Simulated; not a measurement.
# What other settings do to the phonons of CsAgMoO4 (built on the sites of a database entry of CsLiMoO4), part 2 of 2

Aim: a phonon run on CsAgMoO4 (built on the sites of a database entry of CsLiMoO4) at the usual settings, then tests of other inputs against it.

DFT PBE+D4, scalar-relativistic, plane waves, PAW.

So far, highest frequency on the path or at a solved wavevector (cm⁻¹): step 3 (the dispersion) 908.

The structure was built from a prototype and need not be the compound's stable phase.

## 4. Test: finite displacements in a 3×3×3 supercell

The change under test: finite displacements in a 3×3×3 supercell. Against the base run the input also has no typed dielectric and Born tensors and a cap on SCF iterations.

Contents of input.yaml:

```yaml
crystal:
  lattice:
    - [0.0, 4.6134148383, 4.6134148383]
    - [4.6134148383, 0.0, 4.6134148383]
    - [4.6134148383, 4.6134148383, 0.0]
  atoms:
    - { symbol: Cs, position: [0.75, 0.75, 0.75] }
    - { symbol: Ag, position: [0.5, 0.5, 0.5] }
    - { symbol: Mo, position: [0.25, 0.25, 0.25] }
    - { symbol: O, position: [0.9169708176, 0.3610097275, 0.3610097275] }
    - { symbol: O, position: [0.3610097275, 0.3610097275, 0.9169708176] }
    - { symbol: O, position: [0.3610097275, 0.9169708176, 0.3610097275] }
    - { symbol: O, position: [0.3610097275, 0.3610097275, 0.3610097275] }
kpoints:
  mp_grid: { grid: [4, 4, 4] }
hamiltonian:
  xc: pbe
  dispersion: d4
scf:
  occupations: { method: fixed }
  max_iter: 60
output:
  eigenvalues: true
phonons:
  method: fd
  supercell: [3, 3, 3]
  temperatures: { t_max: 1000, t_step: 50 }
  qpath:
    path:
      - [[0.0, 0.0, 0.0], [-0.5, -0.5, 0.0], [-0.375, -0.375, 0.25]]
      - [[-0.375, 0.0, 0.375], [0.0, 0.0, 0.0], [0.0, 0.0, 0.5], [-0.5, -0.25, 0.25], [-0.5, -0.5, 0.0]]
    npoints: 10
```

On the command line:

```console
dft run input.yaml --threads 8 --pin off --max-ram 14336MiB --backend cpu --events-out ev --progress --plain --runs-dir out
```

Numbers of over 12 decimals in the logs are rounded to 6 here.

Output:

```text
Error: 3 input errors — fix all and re-run
  1. invalid value for `phonons.supercell`: axis 0: the count 3 must divide kpoints.mp_grid.grid dimension 4 — the displaced supercells solve the k-mesh folded onto them, whose points must be the deck's own; the next dimension that the batch's repeats divide is 6
  2. invalid value for `phonons.supercell`: axis 1: the count 3 must divide kpoints.mp_grid.grid dimension 4 — the displaced supercells solve the k-mesh folded onto them, whose points must be the deck's own; the next dimension that the batch's repeats divide is 6
  3. invalid value for `phonons.supercell`: axis 2: the count 3 must divide kpoints.mp_grid.grid dimension 4 — the displaced supercells solve the k-mesh folded onto them, whose points must be the deck's own; the next dimension that the batch's repeats divide is 6
```

Run time: 0.02 s. Hardware: 8 threads of Arm Neoverse V2, shared host; peak memory 0.031 GiB.

The program refused the input before any cycle.

The program's message: “Error: 3 input errors — fix all and re-run
  1. invalid value for `phonons.supercell`: axis 0: the count 3 must divide kpoints.mp_grid.grid dimension 4 — the displaced supercells solve the k-mesh fold …”

The fault put into the input: a supercell that doesn't divide the k mesh.

## 5. Test: no field response

The change under test: no field response. 

The program solved the field response by itself, so the dipole term is present after all.

input.yaml: that of step 4 with these lines changed.

```diff
@@ -20,3 +20,2 @@
   occupations: { method: fixed }
-  max_iter: 60
 output:
@@ -24,4 +23,4 @@
 phonons:
-  method: fd
-  supercell: [3, 3, 3]
+  method: dfpt
+  qmesh: [2, 2, 2]
   temperatures: { t_max: 1000, t_step: 50 }
```

Output:

```text
[...]
Crystal: 7 atoms, lattice volume = 196.380 Å³
Basis set: ecut = 420 eV, 3839 PW (Γ), exchange–correlation on 90×90×90 points (8 copies of the dense FFT grid, shifted against one another)
Bands: 40, of which v1, the nominal top of the filled ones, is band 33 counted from 1 (32 counted from 0)
Symmetry: 24 space group operations
k-points: 8 of 64 (time reversal used)
[...]
SCF iter   1: F=—  HF=-20489.582617 eV  |F-HF|=—  |Δ(HF+E_count)|=         —  Δρ=3.32e-3  dr2=3.93e-2  ethr=1.77e-3  ⟨swp⟩=4.9  Hψ=1155  notcnv=0  defer=37
[...]
SCF iter  12: F=-20489.574515 eV  HF=-20489.574515 eV  |F-HF|=7.28e-12  |Δ(HF+E_count)|=  4.37e-11  Δρ=2.94e-8  dr2=1.94e-12  ethr=1.00e-12  ⟨swp⟩=13.0  Hψ=1718  notcnv=0
SCF 1 converged in 12 iterations: F = -20489.574515 eV  dr2 = 1.94e-12
[...]
k-points: 18 of 64 (irreducible under 4 space group operations, time reversal used)
[...]
iter 1 solved again at ethr=3.03e-8 eV; its pass at ethr=3.10e-3 eV (dr2=2.00e-5 eV) is discarded
SCF iter   1: F=—  HF=-20489.574363 eV  |F-HF|=—  |Δ(HF+E_count)|=         —  Δρ=4.75e-7  dr2=3.44e-10  ethr=3.03e-8  ⟨swp⟩=3.9  Hψ=4555  notcnv=0  defer=87
eigensolver tolerance schedule: the retry pair's looser diagonalisation over-reported the residual by 58092.26 of it (diagonalisation noise at 1.31 of the residual, at the tolerance the schedule requests for it); recorded, not acted on — ethr = c·dr2/N_el stays at c = 1.0e-1
[...]
SCF iter   2: F=—  HF=-20489.574515 eV  |F-HF|=—  |Δ(HF+E_count)|=   1.52e-4  Δρ=4.54e-7  dr2=4.77e-10  ethr=1.00e-12  ⟨swp⟩=3.1  Hψ=1865  notcnv=0  defer=75
SCF iter   3: F=-20489.574515 eV  HF=-20489.574515 eV  |F-HF|=3.64e-11  |Δ(HF+E_count)|=  8.37e-11  Δρ=1.85e-7  dr2=4.76e-11  ethr=1.00e-12  ⟨swp⟩=8.5  Hψ=2471  notcnv=0
SCF 2 converged in 3 iterations: F = -20489.574515 eV  dr2 = 4.76e-11
[...]
SCF converged after 12 iterations
Free energy (F): -20489.574515 eV
[...]
Internal energy: -20489.574515 eV  (E = F + TS)
E sigma→0 (E₀):  -20489.574515 eV
Fermi energy:    2.689859 eV
[...]
--- Band table (eV; the first three rows and the last of 8) ---
  k-point 0: bands = [... 29 lower, 1.5002, 1.9503, 1.9503, 1.9503, 5.5942, 6.5272, 6.5272, 8.3473, ... 3 higher]
  k-point 1: bands = [... 29 lower, 1.6698, 2.2888, 2.2888, 2.3279, 6.0004, 6.5043, 6.5043, 7.6991, ... 3 higher]
  k-point 2: bands = [... 29 lower, 1.6889, 2.5490, 2.5490, 2.6859, 6.4829, 6.4829, 6.4979, 7.3763, ... 3 higher]
  k-point 7: bands = [... 29 lower, 2.2831, 2.4789, 2.6576, 2.6899, 6.2841, 6.5133, 6.7238, 7.5756, ... 3 higher]
[...]
ASR residual: 1.484e-5 → 0.000e0 eV/Å²; symmetrization residual: 3.676e-6 eV/Å²
[...]
ASR residual per site (eV/Å²): 4.32e-6 1.48e-5 1.32e-5 1.35e-5 1.35e-5 1.35e-5 1.35e-5
[...]
Unit cell's response to a homogeneous field, on a k mesh of 4×4×4: 1 representative field direction (Σ response iterations 11)
  ε∞ (high-frequency dielectric tensor):
        2.836294     0.000000    -0.000000
        0.000000     2.836294     0.000000
        0.000000     0.000000     2.836294
  ε⁰ (static dielectric tensor): not given — the deck does not say what the cell's rigid motions are, and on a molecule in a box or a wire the rigid rotations would enter the sum over the modes at Γ. For a crystal or a slab, whose only rigid motions are the translations, set phonons.rigid_motions: translations.
  Born effective charges Z* (e; rows j = field, columns β = displacement):
    site 0:
         1.30148    0.00000   -0.00000
        -0.00000    1.30148   -0.00000
         0.00000   -0.00000    1.30148
    site 1:
         1.22763    0.00000   -0.00000
        -0.00000    1.22763   -0.00000
        -0.00000   -0.00000    1.22763
    site 2:
         3.54154    0.00000   -0.00000
        -0.00000    3.54154   -0.00000
         0.00000   -0.00000    3.54154
    site 3:
        -1.51766    0.96605    0.96605
         0.96605   -1.51766   -0.96605
         0.96605   -0.96605   -1.51766
    site 4:
        -1.51766   -0.96605    0.96605
        -0.96605   -1.51766    0.96605
         0.96605    0.96605   -1.51766
    site 5:
        -1.51766    0.96605   -0.96605
         0.96605   -1.51766    0.96605
        -0.96605    0.96605   -1.51766
    site 6:
        -1.51766   -0.96605   -0.96605
        -0.96605   -1.51766   -0.96605
        -0.96605   -0.96605   -1.51766
  Z* charge neutrality: 5.742e-6 e pre-enforcement
[...]
optical modes at Γ without the LO–TO term, one row a degenerate level:
      ω (cm⁻¹)  modes    IR ((D/Å)²/amu)
       -105.77      3             0.0000
        -13.09      3             1.6954
        110.92      3             2.9562
        267.63      2             0.0000
        309.69      3             0.3059
        834.07      3            78.0940
        908.37      1             0.0000
  optical modes at Γ + LO–TO along q̂ = [1.0000, 0.0000, 0.0000]:
      ω (cm⁻¹)  modes    IR ((D/Å)²/amu)
       -105.77      3             0.0000
        -13.09      2             1.1303
         35.79      1             0.2470
        110.92      2             1.9708
        126.53      1             0.9225
        267.63      2             0.0000
        309.69      2             0.2039
        310.26      1             0.0844
        834.07      2            52.0627
[...]
optical modes at Γ + LO–TO along q̂ = [0.0000, 1.0000, 0.0000]:
      ω (cm⁻¹)  modes    IR ((D/Å)²/amu)
[...]
908.37      1             0.0000
  optical modes at Γ + LO–TO along q̂ = [0.0000, 0.0000, 1.0000]:
      ω (cm⁻¹)  modes    IR ((D/Å)²/amu)
       -105.77      3             0.0000
        -13.09      2             1.1303
         35.79      1             0.2470
        110.92      2             1.9708
        126.53      1             0.9225
        267.63      2             0.0000
        309.69      2             0.2039
        310.26      1             0.0844
        834.07      2            52.0627
        892.28      1            26.4299
        908.37      1             0.0000
--- Phonons (arbitrary-q DFPT): 3 irreducible q on the 2×2×2 mesh ---
[...]
interpolated dispersion: 63 rows × 21 modes
[...]
```

Elapsed: 69 s, on 8 threads; peak memory 1.5 GiB.

Numbers from this step:

* miss of the charge sum rule: 5.74e-6 e

Frequencies (cm⁻¹) solved at each irreducible wavevector; negative means imaginary. Frequencies by wavevector, by row:

| q in reciprocal lattice units | star | mode 1 | mode 2 | mode 3 | mode 4 | mode 19 | mode 20 | mode 21 |
| --- | --- | --- | --- | --- | --- | --- | --- | --- |
| 0 0 0 | 1 | -105.8 | -105.8 | -105.8 | -13.1 | 834.1 | 834.1 | 908.4 |
| 0 0 -0.5 | 4 | -106.1 | -92.8 | -92.8 | -27.5 | 834.5 | 896.7 | 905.6 |
| 0 -0.5 -0.5 | 3 | -97.4 | -97.4 | -89.8 | -41.5 | 835.2 | 900.6 | 901.4 |

Without the LO-TO term. Patterns of degenerate modes are one choice out of their space. Modes at Γ, with each element's share of the kinetic energy (negative means imaginary):

| mode | frequency (cm⁻¹) | symmetry | Cs % | Ag % | Mo % | O % |
| --- | --- | --- | --- | --- | --- | --- |
| 1 | -105.8 | T1 | 0 | 0 | 0 | 100 |
| 2 | -105.8 | T1 | 0 | 0 | 0 | 100 |
| 3 | -105.8 | T1 | 0 | 0 | 0 | 100 |
| 4 | -13.1 | T2 | 67 | 10 | 13 | 11 |
| 5 | -13.1 | T2 | 67 | 10 | 13 | 11 |
| 6 | -13.1 | T2 | 67 | 10 | 13 | 11 |
| 7 | 0.0 | acoustic | 33 | 27 | 24 | 16 |
| 8 | 0.0 | acoustic | 33 | 27 | 24 | 16 |
| 9 | 0.0 | acoustic | 33 | 27 | 24 | 16 |
| 10 | 110.9 | T2 | 0 | 61 | 15 | 23 |
| 11 | 110.9 | T2 | 0 | 61 | 15 | 23 |
| 12 | 110.9 | T2 | 0 | 61 | 15 | 23 |
| 13 | 267.6 | E | 0 | 0 | 0 | 100 |
| 14 | 267.6 | E | 0 | 0 | 0 | 100 |
| 15 | 309.7 | T2 | 0 | 2 | 29 | 69 |
| 16 | 309.7 | T2 | 0 | 2 | 29 | 69 |
| 17 | 309.7 | T2 | 0 | 2 | 29 | 69 |
| 18 | 834.1 | T2 | 0 | 0 | 19 | 81 |
| 19 | 834.1 | T2 | 0 | 0 | 19 | 81 |
| 20 | 834.1 | T2 | 0 | 0 | 19 | 81 |
| 21 | 908.4 | A1 | 0 | 0 | 0 | 100 |

With no field response the modes on the same q mesh, paired by rank, move by less than 0.1 cm⁻¹.

## 6. What came out

```json
{
  "highest optical mode at the zone centre (no LO-TO term), base": "908 cm⁻¹",
  "lowest optical zone-centre mode, base": "-106 cm⁻¹",
  "highest optical mode at the zone centre (no LO-TO term), no field response": "908 cm⁻¹",
  "lowest optical zone-centre mode, no field response": "-106 cm⁻¹"
}
```

What this shows: With finite displacements in a 3×3×3 supercell the run was refused at the start: a supercell that doesn't divide the k mesh. With no field response the modes on the same q mesh, paired by rank, move by less than 0.1 cm⁻¹. The base run itself has imaginary modes: it ran to its end, but the structure is not a minimum. The program warns that the interpolation holds no quadrupole term, so branches close to Γ can be off in this crystal. Spin-orbit coupling is left out, which can matter for the heavy elements here. In the phonons the program treats the change of the C6 weights of the dispersion term with coordination only in part. The starting cell was built on a prototype and not taken from a measurement, so the phase need not exist. These are harmonic frequencies at zero temperature: anharmonic shifts, linewidths and thermal expansion are left out.

[Logs are printed without paths, hosts, clocks, repeated set-up lines and the standing remarks that a program may print on its own settings, such as how far it seeks lower states.]

[Hosts, paths, dates, database ids (printed as entryN), source tags and the programs' standing remarks are cut or masked in the printed files.]
